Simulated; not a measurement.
# Simulated STM of Pb(110)-(1x2) missing row, part 2 of 2

Aim: Tersoff-Hamann images and vacuum spectra of Pb(110)-(1x2) missing row.

Plane-wave DFT, r2SCAN, built-in PAW (the session's first sound run).

So far, work function, upper face (eV): step 2 (relaxation, r2SCAN) 3.77; step 3 (images and spectra, r2SCAN) 3.75; step 4 (another functional: hamiltonian.xc = "lda") 4.00.

## 5. Another functional: hamiltonian.xc = "pbe"

This step: plane-wave DFT, PBE, built-in PAW; Tersoff-Hamann images, but for the change named below.

The geometry is kept and the functional is PBE; other changes against the main runs: but for the change named below files and cutoff 500 → 420.

Input file input.yaml:

```yaml
crystal:
  lattice:
    - [9.9, 0.0, 0.0]
    - [0.0, 3.5001785669, 0.0]
    - [0.0, 0.0, 24.0003571337]
  atoms:
    - { symbol: Pb, position: [0.0, 0.0, 0.3541613965] }
    - { symbol: Pb, position: [0.5, 0.0, 0.3541613965] }
    - { symbol: Pb, position: [0.25, 0.5, 0.4270806983] }
    - { symbol: Pb, position: [0.75, 0.5, 0.4270806983] }
    - { symbol: Pb, position: [0.0, 0.0, 0.4992054798] }
    - { symbol: Pb, position: [0.5, 0.0, 0.4958058187] }
    - { symbol: Pb, position: [0.2438852518, 0.5, 0.570230314] }
    - { symbol: Pb, position: [0.7561147482, 0.5, 0.570230314] }
    - { symbol: Pb, position: [0.0, 0.0, 0.6364424329] }
kpoints:
  mp_grid: { grid: [6, 18, 1] }
hamiltonian:
  xc: pbe
scf:
  occupations: { method: fermi_dirac, width: 0.05 }
  convergence: { dr2_threshold: 1.0e-09 }
  n_extra_bands: 20
efield:
  axis: 3
  dipole_correction: true
  ramp_position: 0.97
  ramp_width: 0.06
output:
  band_densities: [{ e_range: [-0.4, 0] }, { e_range: [0, 0.4] }]
  write_potential: true
  write_density: true
  volumetric_format: npy
```

The run is started by

```console
dft run input.yaml --threads 4 --pin off --max-ram 6144MiB --backend cpu --events-out ev --progress --plain --runs-dir out
```

It took 27 s on 4 threads of AMD EPYC 9R45, shared host; peak memory 3.7 GiB; 1.7 min of CPU time.

Numbers from this step:

```
energy at zero smearing        : -107156.2327 eV
work function, upper face      : 3.701 eV
work function, lower face      : 3.571 eV
dipole along the normal        : -0.02477 e·Å
decay constant at -0.4 V       : 1.098 Å⁻¹
decay constant at +0.4 V       : 0.9939 Å⁻¹
step between the vacuum levels : 0.1294 eV
```

Tip height over the top atom over a1 and a2. Constant current at the density 6.024e-05 e/Å^3, sample bias -0.4 V.

Ten even steps from '_' (1.61 Å) to '@' (3.42 Å):
```
@@@@@@@@%%%%##++==--..______..--==++##%%%%@@@@@@
@@@@@@@@%%%%##++==--..______..--==++##%%%%@@@@@@
@@@@@@@@%%%%##++==--..______..--==++##%%%%@@@@@@
@@@@@@@@%%##**++==--..______..--==++**##%%@@@@@@
@@@@@@@@%%##**++==--..______..--==++**##%%@@@@@@
@@@@@@@@%%##**++==--..______..--==++**##%%@@@@@@
@@@@@@@@%%##**++==--..______..--==++**##%%@@@@@@
@@@@@@%%%%##**++==--..______..--==++**##%%%%@@@@
@@@@@@%%%%##**++==--..______..--==++**##%%%%@@@@
@@@@@@%%%%##**++==--..______..--==++**##%%%%@@@@
@@@@@@%%%%##**++==--..______..--==++**##%%%%@@@@
@@@@@@%%%%##**++==--..______..--==++**##%%%%@@@@
@@@@@@%%%%##**++==--..______..--==++**##%%%%@@@@
@@@@@@%%%%##**++==--..______..--==++**##%%%%@@@@
@@@@@@%%%%##**++==--..______..--==++**##%%%%@@@@
@@@@@@%%%%##**++==--..______..--==++**##%%%%@@@@
@@@@@@@@%%##**++==--..______..--==++**##%%@@@@@@
@@@@@@@@%%##**++==--..______..--==++**##%%@@@@@@
@@@@@@@@%%##**++==--..______..--==++**##%%@@@@@@
@@@@@@@@%%##**++==--..______..--==++**##%%@@@@@@
@@@@@@@@%%%%##++==--..______..--==++##%%%%@@@@@@
@@@@@@@@%%%%##++==--..______..--==++##%%%%@@@@@@
@@@@@@@@%%%%##++==--..______..--==++##%%%%@@@@@@
@@@@@@@@%%%%##++==--..______..--==++##%%%%@@@@@@
```
Columns: a1 from 0 to 0.958; rows upwards: a2 from 0 to 0.958.

The work function comes to 3.70 eV, -0.05 eV from the first level.

## 6. The same run with other settings

This step: plane-wave DFT, r2SCAN, built-in PAW; Tersoff-Hamann images.

A run with a changed input: it repeats the earlier run that gave the images with kpoints.mp_grid.grid from [6, 18, 1] to [2, 4, 1]; its output block differs too.

input.yaml: that of step 5 with these lines changed.

```diff
@@ -16,5 +16,5 @@
 kpoints:
-  mp_grid: { grid: [6, 18, 1] }
+  mp_grid: { grid: [2, 4, 1] }
 hamiltonian:
-  xc: pbe
+  xc: r2scan
 scf:
```

Elapsed: 9.2 s, on 4 threads; peak memory 2.9 GiB; 35 s of CPU time.

```
                      quantity  this run  earlier run  difference
work function, upper face (eV)     3.688        3.752      -0.063
work function, lower face (eV)     3.528        3.629       -0.10
 dipole along the normal (e·Å)  -0.03082     -0.02342     -0.0074
decay constant at -0.4 V (Å⁻¹)     1.112        1.133      -0.022
decay constant at +0.4 V (Å⁻¹)     1.008        1.038      -0.031
```

What moves beyond 0.01 in its unit (for the dipole 0.5 % and 5e-5 e·Å): dipole along the normal (-0.0074 e·Å), work function, lower face (-0.102 eV), work function, upper face (-0.0632 eV), decay constant at +0.4 V (-0.0307 Å⁻¹) and decay constant at -0.4 V (-0.0217 Å⁻¹).

The change shows in the results, which are not taken further.

## 7. Varying the input

Another changed input: it repeats the earlier run that gave the images with efield.amplitude to -0.1 and efield.dipole_correction from true to false; its output block differs too.

input.yaml: that of step 6 with these lines changed.

```diff
@@ -16,3 +16,3 @@
 kpoints:
-  mp_grid: { grid: [2, 4, 1] }
+  mp_grid: { grid: [6, 18, 1] }
 hamiltonian:
@@ -25,5 +25,6 @@
   axis: 3
-  dipole_correction: true
+  dipole_correction: false
   ramp_position: 0.97
   ramp_width: 0.06
+  amplitude: -0.1
 output:
```

It took 61 s on 4 threads; peak memory 5.7 GiB; 4 min of CPU time.

```
                                    quantity  this run  earlier run  difference
               dipole along the normal (e·Å)   -0.3255     -0.02342       -0.30
              decay constant at -0.4 V (Å⁻¹)     1.051        1.133      -0.082
corrugation at -0.4 V, setpoint from 3 Å (Å)     1.742        1.709       0.033
              decay constant at +0.4 V (Å⁻¹)    0.9460        1.038      -0.093
```

The applied field differs between the two, so the dipoles differ in any case.

With the dipole correction off, the periodic images add a field of their own to the typed one.

Besides the dipole, what moves beyond 0.01 in its unit (for the dipole 0.5 % and 5e-5 e·Å, for corrugations under 0.1 Å a tenth of their size): decay constant at +0.4 V (-0.0925 Å⁻¹), decay constant at -0.4 V (-0.0823 Å⁻¹) and corrugation at -0.4 V, setpoint from 3 Å (+0.0333 Å).

These numbers are not those of the isolated slab.

## 8. Summary of results

| Item | Value |
| --- | --- |
| work function | 3.75 eV |
| filled states, sample bias -0.05 V, setpoint the mean density at 4.5 Å | corrugation 2.2 Å, highest 1.7 Å off the nearest upper atom (Pb) |
| filled states, sample bias -0.4 V, setpoint the mean density at 3 Å | corrugation 1.7 Å, highest over Pb |
| filled states, sample bias -0.4 V, setpoint the mean density at 4.5 Å | corrugation 1.1 Å, highest over Pb |
| filled states, sample bias -1.2 V, setpoint the mean density at 4.5 Å | corrugation 1.6 Å, highest over Pb |
| empty states, sample bias +0.4 V, setpoint the mean density at 4.5 Å | corrugation 2.2 Å, highest over Pb |
| empty states, sample bias +1.2 V, setpoint the mean density at 4.5 Å | corrugation 1.7 Å, highest over Pb |

What this shows: The bright spots lie over a site between the upper atoms or, by bias and height, over Pb in the filled states and over Pb in the empty states, with corrugations from 1.1 to 2.2 Å. Between 3 and 5 Å the density falls as exp(−2κz) with κ from 1.00 to 1.20 Å⁻¹, so the current drops by a factor of 7.4 to 11 per ångström. Windows of 0.1 eV or less hold few states of the mesh, so their images are sensitive to sampling. The Tersoff-Hamann model takes an s-wave tip and leaves out forces between tip and sample. The in-plane cell was held at the value typed in, not relaxed. Spin-orbit coupling is left out, which matters for the bands of elements this heavy.

[Logs are printed without paths, hosts, clocks, repeated set-up lines and the standing remarks that a program may print on its own settings, such as how far it seeks lower states.]

[Hosts, paths, dates, database ids (printed as entryN), source tags and the programs' standing remarks are cut or masked in the printed files.]
